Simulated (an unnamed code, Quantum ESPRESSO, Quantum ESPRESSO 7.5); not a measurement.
**From contact to tunnelling: vacuum gaps between two Ag(100) faces**

Wanted: T at the Fermi level along a series, and its decay constant, for vacuum gaps between two Ag(100) faces.

Main program and level: Quantum ESPRESSO 7.5; plane-wave DFT, PBE, GBRV ultrasoft pseudopotentials (cross-check by the unnamed code with PAW datasets).

### 1. The structure

The cell holds 16 atoms: 16 Ag. Its edges and angles: a = 2.934 Å, b = 2.934 Å, c = 34.625 Å, α = 90.0°, β = 90.0°, γ = 90.0°. It derives from Ag. Regions: left lead, 8 atoms (8 Ag); right lead, 8 atoms (8 Ag). The structure is stacked along c, and the current runs across the ab planes.

### 2. Ground state, 3.5 Å

One periodic cell holds a stretch of lead, the junction and more lead; the atoms stay as built.

Contents of j0.scf.in:

```
&control
  prefix = 'j0.scf'
  outdir = './out'
  pseudo_dir = './pseudo'
  calculation = 'scf'
  tprnfor = .true.
/
&system
  ibrav = 0
  nat = 16
  ntyp = 1
  ecutwfc = 40
  ecutrho = 200
  occupations = 'smearing'
  smearing = 'mv'
  degauss = 0.01
/
&electrons
  conv_thr = 1e-07
  mixing_beta = 0.25
  electron_maxstep = 120
  mixing_mode = 'local-TF'
/
ATOMIC_SPECIES
  Ag  107.8682  ag_pbe_v1.4.uspp.F.UPF
CELL_PARAMETERS angstrom
  2.93449314192417 0.00000000000000 0.00000000000000
  0.00000000000000 2.93449314192417 0.00000000000000
  0.00000000000000 0.00000000000000 34.62500000000000
ATOMIC_POSITIONS crystal
  Ag  0.000000000000 0.000000000000 0.000000000000
  Ag  0.500000000000 0.500000000000 0.059927797834
  Ag  0.000000000000 0.000000000000 0.119855595668
  Ag  0.500000000000 0.500000000000 0.179783393502
  Ag  0.000000000000 0.000000000000 0.239711191336
  Ag  0.500000000000 0.500000000000 0.299638989170
  Ag  0.000000000000 0.000000000000 0.359566787004
  Ag  0.500000000000 0.500000000000 0.419494584838
  Ag  0.000000000000 0.000000000000 0.520577617329
  Ag  0.500000000000 0.500000000000 0.580505415162
  Ag  0.000000000000 0.000000000000 0.640433212996
  Ag  0.500000000000 0.500000000000 0.700361010830
  Ag  0.000000000000 0.000000000000 0.760288808664
  Ag  0.500000000000 0.500000000000 0.820216606498
  Ag  0.000000000000 0.000000000000 0.880144404332
  Ag  0.500000000000 0.500000000000 0.940072202166
K_POINTS automatic
  8 8 1 0 0 0
```

Run with:

```sh
> OMP_NUM_THREADS=1 mpirun -n 8 pw.x -nk 4 -in j0.scf.in > j0.scf.out
```

Log:

```text
Program PWSCF v.7.5 starts
[citation notice left out]

     Parallel version (MPI & OpenMP), running on       8 processor cores
     Number of MPI processes:                 8
     Threads/MPI process:                     1

     MPI processes distributed on     1 nodes
[...]
Current dimensions of program PWSCF are:
     Max number of different atomic species (ntypx) = 10
     Max number of k-points (npk) =  40000
     Max angular momentum in pseudopotentials (lmaxx) =  4
     Message from routine setup:
     using ibrav=0 with symmetry is DISCOURAGED, use correct ibrav instead

     K-points division:     npool     =       4
     R & G space division:  proc/nbgrp/npool/nimage =       2
     Subspace diagonalization in iterative solution of the eigenvalue problem:
     a serial algorithm will be used

     Parallelization info
     --------------------
     sticks:   dense  smooth     PW     G-vecs:    dense   smooth      PW
     Min         244     192     60                48110    34258    6116
     Max         245     193     61                48129    34285    6153
     Sum         489     385    121                96239    68543   12269

     Using Slab Decomposition

     bravais-lattice index     =            0
     lattice parameter (alat)  =       5.5454  a.u.
     unit-cell volume          =    2012.1140 (a.u.)^3
     number of atoms/cell      =           16
     number of atomic types    =            1
     number of electrons       =       304.00
     number of Kohn-Sham states=          182
     kinetic-energy cutoff     =      40.0000  Ry
     charge density cutoff     =     200.0000  Ry
     scf convergence threshold =      1.0E-07
     mixing beta               =       0.2500
     number of iterations used =            8  local-TF  mixing
     Exchange-correlation=  SLA  PW   PBX  PBC
                           (   1   4   3   4   0   0   0)

     celldm(1)=   5.545388  celldm(2)=   0.000000  celldm(3)=   0.000000
     celldm(4)=   0.000000  celldm(5)=   0.000000  celldm(6)=   0.000000

     crystal axes: (cart. coord. in units of alat)
               a(1) = (   1.000000   0.000000   0.000000 )
               a(2) = (   0.000000   1.000000   0.000000 )
               a(3) = (   0.000000   0.000000  11.799312 )

     reciprocal axes: (cart. coord. in units 2 pi/alat)
               b(1) = (  1.000000  0.000000  0.000000 )
               b(2) = (  0.000000  1.000000  0.000000 )
               b(3) = (  0.000000  0.000000  0.084751 )

     PseudoPot. # 1 for Ag read from file:
     ./pseudo/ag_pbe_v1.4.uspp.F.UPF
     Pseudo is Ultrasoft + core correction, Zval = 19.0
     Generated by new atomic code, or converted to UPF format
     Using radial grid of  887 points,  6 beta functions with:
                l(1) =   0
                l(2) =   0
                l(3) =   1
                l(4) =   1
                l(5) =   2
                l(6) =   2
     Q(r) pseudized with  6 coefficients,  rinner =    1.300   1.300   1.300
                                                       1.300   1.300

     atomic species   valence    mass     pseudopotential
     Ag               19.00   107.86820     Ag( 1.00)

      8 Sym. Ops. (no inversion) found

   Cartesian axes

     site n.     atom                  positions (alat units)
         1        Ag     tau(   1) = (   0.0000000   0.0000000   0.0000000  )
         2        Ag     tau(   2) = (   0.5000000   0.5000000   0.7071068  )
         3        Ag     tau(   3) = (   0.0000000   0.0000000   1.4142136  )
         4        Ag     tau(   4) = (   0.5000000   0.5000000   2.1213203  )
         5        Ag     tau(   5) = (   0.0000000   0.0000000   2.8284271  )
         6        Ag     tau(   6) = (   0.5000000   0.5000000   3.5355339  )
         7        Ag     tau(   7) = (   0.0000000   0.0000000   4.2426407  )
         8        Ag     tau(   8) = (   0.5000000   0.5000000   4.9497475  )
         9        Ag     tau(   9) = (   0.0000000   0.0000000   6.1424577  )
        10        Ag     tau(  10) = (   0.5000000   0.5000000   6.8495645  )
        11        Ag     tau(  11) = (   0.0000000   0.0000000   7.5566713  )
        12        Ag     tau(  12) = (   0.5000000   0.5000000   8.2637780  )
        13        Ag     tau(  13) = (   0.0000000   0.0000000   8.9708848  )
        14        Ag     tau(  14) = (   0.5000000   0.5000000   9.6779916  )
        15        Ag     tau(  15) = (   0.0000000   0.0000000  10.3850984  )
        16        Ag     tau(  16) = (   0.5000000   0.5000000  11.0922052  )

     number of k points=    15  Marzari-Vanderbilt smearing, width (Ry)=  0.0100
                       cart. coord. in units 2pi/alat
        k(    1) = (   0.0000000   0.0000000   0.0000000), wk =   0.0312500
        k(    2) = (   0.0000000   0.1250000   0.0000000), wk =   0.1250000
        k(    3) = (   0.0000000   0.2500000   0.0000000), wk =   0.1250000
        k(    4) = (   0.0000000   0.3750000   0.0000000), wk =   0.1250000
        k(    5) = (   0.0000000  -0.5000000   0.0000000), wk =   0.0625000
        k(    6) = (   0.1250000   0.1250000   0.0000000), wk =   0.1250000
        k(    7) = (   0.1250000   0.2500000   0.0000000), wk =   0.2500000
        k(    8) = (   0.1250000   0.3750000   0.0000000), wk =   0.2500000
        k(    9) = (   0.1250000  -0.5000000   0.0000000), wk =   0.1250000
        k(   10) = (   0.2500000   0.2500000   0.0000000), wk =   0.1250000
[...]
k(   15) = (  -0.5000000  -0.5000000   0.0000000), wk =   0.0312500

     Dense  grid:    96239 G-vectors     FFT dimensions: (  25,  25, 300)

     Smooth grid:    68543 G-vectors     FFT dimensions: (  24,  24, 270)

     Estimated max dynamical RAM per process >     184.53 MB

     Estimated total dynamical RAM >       1.37 GB

     Initial potential from superposition of free atoms

     starting charge     295.9992, renormalised to     304.0000
     Starting wfcs are  208 randomized atomic wfcs

     total cpu time spent up to now is        3.2 secs

     per-process dynamical memory:   126.6 Mb

     Self-consistent Calculation

     iteration #  1     ecut=    40.00 Ry     beta= 0.25
     Davidson diagonalization with overlap
     ethr =  1.00E-02,  avg # of iterations =  2.5

     total cpu time spent up to now is       12.6 secs

     total energy              =   -4731.82490747 Ry
     estimated scf accuracy    <      20.63815402 Ry

     iteration #  2     ecut=    40.00 Ry     beta= 0.25
[...]
total energy              =   -4728.40012738 Ry
[...]
13.4222  14.4772  14.7581  16.1011  16.3168  17.9592  18.0023  19.4311
    20.2162  20.6382  20.7859  20.9991  21.3399  21.6262  22.1981  22.4770
    22.9509  23.2677  23.4487  23.5478  24.5512  24.7343  25.3093  25.5794
    26.0043  26.1518  27.5743  27.6588  28.0295  28.1800

          k = 0.0000 0.3750 0.0000 (  8627 PWs)   bands (ev):

   -76.4092 -76.4091 -76.3716 -76.3716 -76.3677 -76.3677 -76.3604 -76.3601
   -76.3550 -76.3518 -76.3428 -76.3428 -76.3393 -76.3393 -76.1508 -76.1508
   -39.9210 -39.9209 -39.9026 -39.9013 -39.8995 -39.8979 -39.8957 -39.8953
   -39.8845 -39.8816 -39.8738 -39.8671 -39.8603 -39.8563 -39.8496 -39.8474
   -39.8472 -39.8465 -39.8401 -39.8319 -39.8221 -39.8143 -39.8122 -39.8121
   -39.8071 -39.8065 -39.8026 -39.8024 -39.7977 -39.7952 -39.7946 -39.7930
   -39.7910 -39.7908 -39.7886 -39.7858 -39.7856 -39.7820 -39.7795 -39.7794
   -39.7696 -39.7695 -39.6637 -39.6635 -39.6060 -39.6056 -39.6017 -39.6015
     9.4841   9.4845   9.5302   9.5326   9.6079   9.6143   9.7006   9.7064
     9.8275   9.8310   9.9527   9.9645  10.0503  10.0903  10.2305  10.2434
    10.5788  10.5881  10.6103  10.6314  10.6453  10.7079  10.7277  10.7916
    10.8061  10.8520  10.8971  10.9178  10.9334  10.9423  10.9431  10.9550
    10.9594  10.9818  10.9819  10.9882  11.0474  11.0479  11.0532  11.0906
    11.1243  11.1247  11.1750  11.1850  11.2281  11.2319  11.2782  11.3321
    11.3523  11.3610  11.4909  11.4964  11.4980  11.5774  11.6132  11.6309
    11.7128  11.7837  11.8007  11.8122  11.9306  11.9384  11.9933  12.0659
    12.1418  12.1760  12.2338  12.2401  12.3011  12.3184  12.3375  12.3535
    12.3922  12.3992  12.4832  12.4866  12.5404  12.5426  12.5769  12.5783
    12.9144  12.9185  12.9922  13.0108  13.0425  13.1380  13.4173  14.1902
    14.5280  15.5883  15.8885  17.0552  17.2114  17.5619  17.5959  17.7221
    18.7110  18.8888  19.3503  19.4569  19.8440  19.9031  20.3195  20.4802
    21.3936  21.5218  21.6496  22.0628  22.8986  23.1136  24.0506  24.3275
    24.6477  24.7747  26.3356  26.3947  26.7119  26.7685

          k = 0.0000-0.5000 0.0000 (  8576 PWs)   bands (ev):

   -76.4085 -76.4084 -76.3696 -76.3695 -76.3680 -76.3679 -76.3594 -76.3594
   -76.3533 -76.3532 -76.3406 -76.3406 -76.3403 -76.3403 -76.1501 -76.1501
   -39.9312 -39.9311 -39.9095 -39.9094 -39.9072 -39.9071 -39.8985 -39.8984
   -39.8909 -39.8908 -39.8787 -39.8786 -39.8699 -39.8698 -39.8466 -39.8465
   -39.8460 -39.8459 -39.8287 -39.8286 -39.8218 -39.8218 -39.8112 -39.8111
   -39.8062 -39.8061 -39.8034 -39.8033 -39.7969 -39.7969 -39.7938 -39.7937
   -39.7922 -39.7921 -39.7910 -39.7909 -39.7883 -39.7882 -39.7744 -39.7743
   -39.7741 -39.7740 -39.6733 -39.6731 -39.6052 -39.6051 -39.6009 -39.6007
     9.4152   9.4152   9.4709   9.4709   9.5599   9.5599   9.6798   9.6799
     9.8238   9.8239  10.0195  10.0195  10.2039  10.2040  10.4045  10.4046
    10.6388  10.6388  10.7045  10.7045  10.7496  10.7496  10.7681  10.7681
    10.7977  10.7977  10.8290  10.8290  10.8525  10.8525  10.8733  10.8734
    10.8860  10.8860  10.9133  10.9134  10.9793  10.9793  11.0428  11.0428
    11.0592  11.0592  11.1639  11.1639  11.2734  11.2734  11.2910  11.2910
    11.4131  11.4131  11.4686  11.4686  11.5496  11.5497  11.8072  11.8072
    11.8994  11.8995  11.9938  11.9938  12.0182  12.0182  12.1416  12.1417
    12.2648  12.2648  12.3004  12.3004  12.3626  12.3626  12.4248  12.4248
    12.4614  12.4614  12.5219  12.5219  12.5534  12.5534  12.5610  12.5610
    14.9361  14.9361  14.9562  14.9563  14.9937  14.9937  15.0321  15.0321
    15.0846  15.0847  15.1478  15.1478  15.1970  15.1971  15.5845  15.5845
    18.3056  18.3056  19.0540  19.0540  19.3578  19.3578  20.1838  20.1838
    20.5856  20.5856  21.8210  21.8211  22.2371  22.2371  23.7762  23.7762
    24.1546  24.1546  25.9249  25.9249  26.2776  26.2776

          k = 0.1250 0.1250 0.0000 (  8640 PWs)   bands (ev):

   -76.4120 -76.4119 -76.3768 -76.3768 -76.3694 -76.3693 -76.3642 -76.3624
   -76.3571 -76.3512 -76.3471 -76.3471 -76.3394 -76.3394 -76.1533 -76.1533
   -39.8980 -39.8979 -39.8911 -39.8896 -39.8788 -39.8719 -39.8678 -39.8658
   -39.8643 -39.8641 -39.8576 -39.8470 -39.8398 -39.8392 -39.8369 -39.8279
   -39.8263 -39.8257 -39.8251 -39.8203 -39.8158 -39.8132 -39.8131 -39.8082
   -39.8052 -39.8050 -39.7987 -39.7976 -39.7975 -39.7956 -39.7930 -39.7917
   -39.7889 -39.7809 -39.7803 -39.7781 -39.7746 -39.7746 -39.7723 -39.7722
   -39.7720 -39.7720 -39.6152 -39.6151 -39.6150 -39.6148 -39.6086 -39.6078
     8.6937   8.7948   8.9461   9.1651   9.3879   9.6776   9.6954   9.7298
     9.7932   9.8106   9.8211   9.8680   9.8847   9.9204   9.9375   9.9937
    10.0083  10.0883  10.1340  10.1430  10.1864  10.2913  10.3391  10.3591
    10.3904  10.4863  10.5627  10.6210  10.6527  10.6581  10.6614  10.9712
    10.9751  10.9956  11.0005  11.0682  11.0816  11.0987  11.1006  11.1080
    11.1086  11.1243  11.1319  11.1370  11.1500  11.1872  11.2224  11.3429
    11.3583  11.4791  11.4835  11.5773  11.5829  11.6158  11.6334  11.6391
    11.6485  11.6510  11.6699  11.6715  11.7531  11.7988  11.8127  11.8678
    11.8767  11.9317  11.9439  11.9531  11.9975  12.0066  12.1023  12.1329
    12.1536  12.1626  12.2141  12.2612  12.2752  12.2855  12.2902  12.3021
    12.3396  12.4388  12.4645  12.5069  12.6058  12.6883  12.7479  12.9852
    13.1359  13.9657  14.1906  15.3995  15.5801  17.1162  17.1282  18.3404
    19.5609  22.4570  22.9490  24.3154  24.3841  24.4853  24.6076  24.6708
    24.6966  24.8245  25.0989  25.1458  25.3958  25.4108  25.5368  25.8686
    26.0357  26.1782  26.3458  26.9266  27.1525  27.1756

[...]
the Fermi energy is    15.4329 ev

!    total energy              =   -4729.88564570 Ry
     estimated scf accuracy    <       0.00000007 Ry
     smearing contrib. (-TS)   =       0.00098071 Ry
     internal energy E=F+TS    =   -4729.88662642 Ry

     The total energy is F=E-TS. E is the sum of the following terms:
     one-electron contribution =   -2823.90074095 Ry
     hartree contribution      =    1548.77413269 Ry
     xc contribution           =    -463.47812015 Ry
     ewald contribution        =   -2991.28189800 Ry

     convergence has been achieved in  11 iterations

     Forces acting on atoms (cartesian axes, Ry/au):

     atom    1 type  1   force =     0.00000000    0.00000000   -0.00110190
     atom    2 type  1   force =     0.00000000    0.00000000    0.00051838
     atom    3 type  1   force =     0.00000000    0.00000000   -0.00060306
     atom    4 type  1   force =     0.00000000    0.00000000    0.00086930
     atom    5 type  1   force =     0.00000000    0.00000000    0.00049310
     atom    6 type  1   force =     0.00000000    0.00000000   -0.00133625
     atom    7 type  1   force =     0.00000000    0.00000000    0.00239201
     atom    8 type  1   force =     0.00000000    0.00000000    0.01127585
     atom    9 type  1   force =     0.00000000    0.00000000   -0.01129949
     atom   10 type  1   force =     0.00000000    0.00000000   -0.00236081
     atom   11 type  1   force =     0.00000000    0.00000000    0.00131359
     atom   12 type  1   force =     0.00000000    0.00000000   -0.00047152
     atom   13 type  1   force =     0.00000000    0.00000000   -0.00088388
     atom   14 type  1   force =     0.00000000    0.00000000    0.00061544
     atom   15 type  1   force =     0.00000000    0.00000000   -0.00052482
     atom   16 type  1   force =     0.00000000    0.00000000    0.00110406

     Total force =     0.016594     Total SCF correction =     0.001914
     SCF correction compared to forces is large: reduce conv_thr to get better values

[...]
=------------------------------------------------------------------------------=
   JOB DONE.
=------------------------------------------------------------------------------=
```

Elapsed: 98 s, on 8 MPI ranks of Arm Neoverse V2, shared host; peak memory 1.7 GiB; 13 min of CPU time.

Read from the output:

* free energy: -64353.3726 eV
* Fermi energy: 15.43 eV

The run needed 11 iterations to bring the estimated error under 1e-07 Ry; the largest force on any atom, held or free, is 0.29 eV/Å.

(Continued in part 2 of 4.)

[Logs are printed without paths, hosts, clocks, repeated set-up lines and the standing remarks that a program may print on its own settings, such as how far it seeks lower states.]

[Hosts, paths, dates, database ids (printed as entryN), source tags and the programs' standing remarks are cut or masked in the printed files.]

[Maps of the electrostatic potential energy from the unnamed code leave out the sawtooth potential of an applied field or a dipole correction, so their vacuum need not be flat; planar profiles and work functions include it.]
